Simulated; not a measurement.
# Spin valve Ir(100) / 4 Fe(100) / 4 Ir(100) / 4 Fe(100) / Ir(100) and its spacer series, part 2 of 2

Aim: conductance with parallel and antiparallel films against the spacer's thickness, first Ir(100) / 4 Fe(100) / 4 Ir(100) / 4 Fe(100) / Ir(100).

unnamed code; plane-wave DFT, PBE, PAW files, collinear spin; ballistic transport by layer matching (Landauer), zero bias; PAW set soft_1.

So far, junction conductance per cell (G₀): step 2 (parallel, 4-layer spacer) 0.518; step 3 (other starting moments, alignment antiparallel) 0.269; step 6 (22 atoms, spacer layers 5) 0.492. Also absolute magnetization (μB): step 2 21.0; step 3 21.3.

In doubt: warnings of the run leave room for a lower electronic state (steps 2, 7, 11), so energies may not be the lowest and differences between runs may mislead.

### 7. Antiparallel, 5-layer spacer, spacer layers 5, alignment antiparallel

input.yaml reads:

```yaml
crystal:
  lattice:
    - [2.7148657757, 0.0, 0.0]
    - [0.0, 2.7148657757, 0.0]
    - [0.0, 0.0, 39.6583972116]
  atoms:
    - { symbol: Ir, position: [0.0, 0.0, 0.0242029448] }
    - { symbol: Ir, position: [0.5, 0.5, 0.0726088345] }
    - { symbol: Ir, position: [0.0, 0.0, 0.1210147242] }
    - { symbol: Ir, position: [0.5, 0.5, 0.1694206139] }
    - { symbol: Fe, position: [0.0, 0.0, 0.2137684052], spin: 3.0 }
    - { symbol: Fe, position: [0.5, 0.5, 0.2540580983], spin: 3.0 }
    - { symbol: Fe, position: [0.0, 0.0, 0.2943477914], spin: 3.0 }
    - { symbol: Fe, position: [0.5, 0.5, 0.3346374844], spin: 3.0 }
    - { symbol: Ir, position: [0.0, 0.0, 0.3789852758] }
    - { symbol: Ir, position: [0.5, 0.5, 0.4273911655] }
    - { symbol: Ir, position: [0.0, 0.0, 0.4757970552] }
    - { symbol: Ir, position: [0.5, 0.5, 0.5242029448] }
    - { symbol: Ir, position: [0.0, 0.0, 0.5726088345] }
    - { symbol: Fe, position: [0.5, 0.5, 0.6169566259], spin: -3.0 }
    - { symbol: Fe, position: [0.0, 0.0, 0.657246319], spin: -3.0 }
    - { symbol: Fe, position: [0.5, 0.5, 0.697536012], spin: -3.0 }
    - { symbol: Fe, position: [0.0, 0.0, 0.7378257051], spin: -3.0 }
    - { symbol: Ir, position: [0.5, 0.5, 0.7821734965] }
    - { symbol: Ir, position: [0.0, 0.0, 0.8305793861] }
    - { symbol: Ir, position: [0.5, 0.5, 0.8789852758] }
    - { symbol: Ir, position: [0.0, 0.0, 0.9273911655] }
    - { symbol: Ir, position: [0.5, 0.5, 0.9757970552] }
magnetization:
  spin_polarized: true
kpoints:
  mp_grid: { grid: [15, 15, 1] }
hamiltonian:
  xc: pbe
  pseudopotentials: { kind: paw, paw: { folder: soft_1 } }
scf:
  occupations: { method: fermi_dirac, width: 0.05 }
output:
  transmission:
    leads: [[0, 1]]
    kmesh: [24, 24]
    e_range: [-0.27, 0.27]
    de: 0.036
  write_potential: true
  write_density: true
  volumetric_format: npy
```

Run with:

```
$ dft run input.yaml --threads 8 --pin off --max-ram 15360MiB --backend cpu --events-out ev --progress --plain --runs-dir out
```

It took 6 min on 8 threads of Intel Xeon at 2.70GHz, shared host; peak memory 5.1 GiB; 38 min of CPU time.

Numbers from this step:

| Property | Result |
| --- | --- |
| free energy | -202959.3470 eV |
| energy at zero smearing | -202959.2631 eV |
| Fermi energy | 23.18 eV |
| absolute magnetization | 21.18 μB |
| step of the lead's potential | 4.5 meV |
| estimated errors of the lead's conductance | 0, 7.6, 0.1 % (band edges, k-mesh, distance from neutral) |
| lead conductance per cell | 2.026 G₀ |
| conductance of the junction | 2.93e14 S/m² |
| junction conductance per cell | 0.2789 G₀ |
| estimated errors of the junction's conductance | 0.3, 0, 12.2, 7.1, 0.1 % (energy step, band edges, k-mesh, leads' steps, distance from neutral) |
| area resistance that the stack adds (contact term taken off, spin by spin) | 2.941 fΩ m² |

Per spin. The transmission, zone mean, T up = T down by energy, zero at the Fermi level:

```csv
energy (eV),"transmission, zone mean, T up = T down"
-0.270,0.301
-0.234,0.294
-0.198,0.335
-0.162,0.299
-0.126,0.302
-0.090,0.294
-0.054,0.294
-0.018,0.267
0.018,0.268
0.054,0.301
0.090,0.299
0.126,0.307
0.162,0.310
0.198,0.302
0.234,0.310
0.270,0.330
```

The conductance of the junction is 2.9e14 S/m², 43 % under the 5.2e14 S/m² of the last finished run.

### 8. Magnetoresistance, 5-layer spacer

This step: plane-wave DFT, PBE, PAW files, collinear spin; ballistic transport by layer matching (Landauer), zero bias; (parallel - antiparallel) / antiparallel conductance; PAW set soft_1.

Numbers from this step:

```yaml
parallel: 5.17e14
antiparallel: 2.93e14
magnetoresistance: 76.37 %
```

Parallel films pass 0.517 and antiparallel ones 0.293×10¹⁵ S/m², a magnetoresistance of 76 %: one spin passes both films easily only when they are parallel.

### 9. Coupling energy, 5-layer spacer

This step: plane-wave DFT, PBE, PAW files, collinear spin; ballistic transport by layer matching (Landauer), zero bias; (E parallel - E antiparallel) / 2A, printed in mJ/m^2; PAW set soft_1.

This step gave:

```yaml
e_parallel_less_e_antiparallel: -0.02906 eV
coupling_of_the_two_films: -31.58 mJ/m²
```

The parallel state lies lower, by 29 meV per cell.

### 10. Parallel, 6-layer spacer, spacer layers 6

The spacer grows to 6 layers, parallel moments first.

This step: plane-wave DFT, PBE, PAW files, collinear spin; ballistic transport by layer matching (Landauer), zero bias; PAW set soft_1.

System of this step: Ir(100) / 4 Fe(100) / 6 Ir(100) / 4 Fe(100) / Ir(100). The cell holds 22 atoms: 14 Ir and 8 Fe. Cell: a = 2.715 Å, b = 2.715 Å, c = 39.658 Å, α = 90.0°, β = 90.0°, γ = 90.0°. It derives from Ir and Fe. Regions: lead, 8 atoms (8 Ir); films, 14 atoms (8 Fe and 6 Ir). The structure is stacked along c, and the current runs across the ab planes.

input.yaml: that of step 7 with these lines changed.

```diff
@@ -19,7 +19,7 @@
     - { symbol: Ir, position: [0.0, 0.0, 0.5726088345] }
-    - { symbol: Fe, position: [0.5, 0.5, 0.6169566259], spin: -3.0 }
-    - { symbol: Fe, position: [0.0, 0.0, 0.657246319], spin: -3.0 }
-    - { symbol: Fe, position: [0.5, 0.5, 0.697536012], spin: -3.0 }
-    - { symbol: Fe, position: [0.0, 0.0, 0.7378257051], spin: -3.0 }
-    - { symbol: Ir, position: [0.5, 0.5, 0.7821734965] }
+    - { symbol: Ir, position: [0.5, 0.5, 0.6210147242] }
+    - { symbol: Fe, position: [0.0, 0.0, 0.6653625156], spin: 3.0 }
+    - { symbol: Fe, position: [0.5, 0.5, 0.7056522086], spin: 3.0 }
+    - { symbol: Fe, position: [0.0, 0.0, 0.7459419017], spin: 3.0 }
+    - { symbol: Fe, position: [0.5, 0.5, 0.7862315948], spin: 3.0 }
     - { symbol: Ir, position: [0.0, 0.0, 0.8305793861] }
```

Elapsed: 4.2 min, on 8 threads; peak memory 4.9 GiB; 25 min of CPU time.

Numbers from this step:

- free energy: -202959.3668 eV
- energy at zero smearing: -202959.2877 eV
- magnetization: 19.55 μB
- absolute magnetization: 21.24 μB
- step of the lead's potential: 17.9 meV
- estimated errors of the lead's conductance: 0, 7.6, 0.3 % (band edges, k-mesh, distance from neutral)
- lead conductance per cell: 2.029 G₀
- conductance of the junction: 5.00e14 S/m²
- junction conductance per cell: 0.4760 G₀
- estimated errors of the junction's conductance: 0.2, 1, 10.3, 21.3, 0.6 % (energy step, band edges, k-mesh, leads' steps, distance from neutral)
- area resistance that the stack adds (contact term taken off, spin by spin): 1.487 fΩ m²

Per spin. Transmission, zone mean against energy, zero at the Fermi level:

```csv
energy (eV),T up,T down
-0.270,0.645,0.311
-0.234,0.650,0.352
-0.198,0.653,0.370
-0.162,0.586,0.394
-0.126,0.596,0.423
-0.090,0.630,0.418
-0.054,0.609,0.357
-0.018,0.586,0.357
0.018,0.616,0.334
0.054,0.605,0.328
0.090,0.602,0.368
0.126,0.593,0.445
0.162,0.605,0.342
0.198,0.566,0.345
0.234,0.603,0.368
0.270,0.593,0.433
```

The conductance of the junction is 5.0e14 S/m², 1.7 times the 2.9e14 S/m² of the last finished run.

### 11. Antiparallel, 6-layer spacer, spacer layers 6, alignment antiparallel

input.yaml: that of step 10 with these lines changed.

```diff
@@ -20,6 +20,6 @@
     - { symbol: Ir, position: [0.5, 0.5, 0.6210147242] }
-    - { symbol: Fe, position: [0.0, 0.0, 0.6653625156], spin: 3.0 }
-    - { symbol: Fe, position: [0.5, 0.5, 0.7056522086], spin: 3.0 }
-    - { symbol: Fe, position: [0.0, 0.0, 0.7459419017], spin: 3.0 }
-    - { symbol: Fe, position: [0.5, 0.5, 0.7862315948], spin: 3.0 }
+    - { symbol: Fe, position: [0.0, 0.0, 0.6653625156], spin: -3.0 }
+    - { symbol: Fe, position: [0.5, 0.5, 0.7056522086], spin: -3.0 }
+    - { symbol: Fe, position: [0.0, 0.0, 0.7459419017], spin: -3.0 }
+    - { symbol: Fe, position: [0.5, 0.5, 0.7862315948], spin: -3.0 }
     - { symbol: Ir, position: [0.0, 0.0, 0.8305793861] }
```

Wall time 5.6 min (8 threads); peak memory 5.1 GiB.

Numbers from this step:

```
free energy                                                                : -202959.3576 eV
energy at zero smearing                                                    : -202959.2773 eV
Fermi energy                                                               : 23.19 eV
absolute magnetization                                                     : 21.17 μB
step of the lead's potential                                               : 15.3 meV
estimated errors of the lead's conductance                                 : 0, 7.6, 0.2 % (band edges, k-mesh, distance from neutral)
lead conductance per cell                                                  : 2.027 G₀
conductance of the junction                                                : 3.09e14 S/m²
junction conductance per cell                                              : 0.2943 G₀
estimated errors of the junction's conductance                             : 0.7, 0, 20.7, 20.6, 0.2 % (energy step, band edges, k-mesh, leads' steps, distance from neutral)
area resistance that the stack adds (contact term taken off, spin by spin) : 2.763 fΩ m²
```

Per spin. The transmission, zone mean by energy, zero at the Fermi level:

```csv
energy (eV),T up,T down
-0.270,0.246,0.246
-0.234,0.275,0.275
-0.198,0.291,0.291
-0.162,0.280,0.280
-0.126,0.302,0.302
-0.090,0.295,0.295
-0.054,0.307,0.307
-0.018,0.292,0.292
0.018,0.293,0.292
0.054,0.297,0.297
0.090,0.288,0.289
0.126,0.306,0.306
0.162,0.315,0.316
0.198,0.332,0.331
0.234,0.331,0.331
0.270,0.331,0.331
```

The conductance of the junction is 3.1e14 S/m², 38 % under the 5.0e14 S/m² of the last finished run.

### 12. The ladder

Times are for 8 threads of Intel Xeon at 2.70GHz, shared host. Results by setting:

```csv
no.,spacer layers,alignment,conductance of the junction (S/m²),magnetization (μB),time,memory (GiB)
1,4,parallel,5.44e14,19.42,4.5 min,4.1
2,4,antiparallel,2.83e14,-1.10e-8,5.1 min,4.3
3,5,parallel,5.17e14,19.46,5.1 min,4.9
4,5,antiparallel,2.93e14,-2.40e-7,6 min,5.1
5,6,parallel,5.00e14,19.55,4.2 min,4.9
6,6,antiparallel,3.09e14,3.23e-8,5.6 min,5.1
```

### 13. Magnetoresistance, 6-layer spacer

This step: plane-wave DFT, PBE, PAW files, collinear spin; ballistic transport by layer matching (Landauer), zero bias; (parallel - antiparallel) / antiparallel conductance; PAW set soft_1.

This step gave:

```yaml
parallel: 5.00e14
antiparallel: 3.09e14
magnetoresistance: 61.74 %
```

Parallel films pass 0.500 and antiparallel ones 0.309×10¹⁵ S/m², a magnetoresistance of 62 %: one spin passes both films easily only when they are parallel.

### 14. Coupling energy, 6-layer spacer

This step: plane-wave DFT, PBE, PAW files, collinear spin; ballistic transport by layer matching (Landauer), zero bias; (E parallel - E antiparallel) / 2A, printed in mJ/m^2; PAW set soft_1.

This step gave:

| Quantity | Value |
| --- | --- |
| E parallel less E antiparallel | -0.01045 eV |
| coupling of the two films | -11.36 mJ/m² |

The parallel state lies lower, by 10 meV per cell.

### 15. Magnetoresistance against the spacer

This step: plane-wave DFT, PBE, PAW files, collinear spin; ballistic transport by layer matching (Landauer), zero bias; against the spacer's thickness; PAW set soft_1.

Table of magnetoresistance by spacer:

```csv
spacer (layers),magnetoresistance (%)
4.000,92.3
5.000,76.4
6.000,61.7
```

### 16. Coupling against the spacer

Table of coupling of the two films by spacer:

```csv
spacer (layers),coupling of the two films (mJ/m²)
4.000,31.4
5.000,-31.6
6.000,-11.4
```

### 17. Summary of results

```yaml
magnetoresistance_4_spacer_layers: 92.3 %
magnetoresistance_5_spacer_layers: 76.4 %
magnetoresistance_6_spacer_layers: 61.7 %
e_parallel_less_e_antiparallel_4_spacer_layers: 28.9 meV
e_parallel_less_e_antiparallel_5_spacer_layers: -29.1 meV
e_parallel_less_e_antiparallel_6_spacer_layers: -10.5 meV
```

What this shows: The ballistic magnetoresistance lies between 62 and 92 % over these spacers. The energy difference changes sign 1 time along the series. Oscillations are known from such multilayers, but so few spacers, one k-point along the stack and the coupling across the lead don't show one. The cell repeats, so the films also couple across the lead, and with one k-point along the stack and this mesh differences under about 1 meV aren't converged. Interfaces are ideal and not relaxed. Spin-orbit coupling is left out, which matters for Ir. One magnetic start was tried for each arrangement, and the two spins conduct in parallel without mixing. The program's error estimates for the conductances, leads' steps apart, run from 7.9 to 21 %. The program's estimate of the error from the leads' steps alone runs to 55 %, although the steps are small; only longer leads would test it. Fe(100) is compressed by 5.3 % in plane to fit Ir(100), at its own atomic volume.

[Logs are printed without paths, hosts, clocks, repeated set-up lines and the standing remarks that a program may print on its own settings, such as how far it seeks lower states.]

[Hosts, paths, dates, database ids (printed as entryN), source tags and the programs' standing remarks are cut or masked in the printed files.]
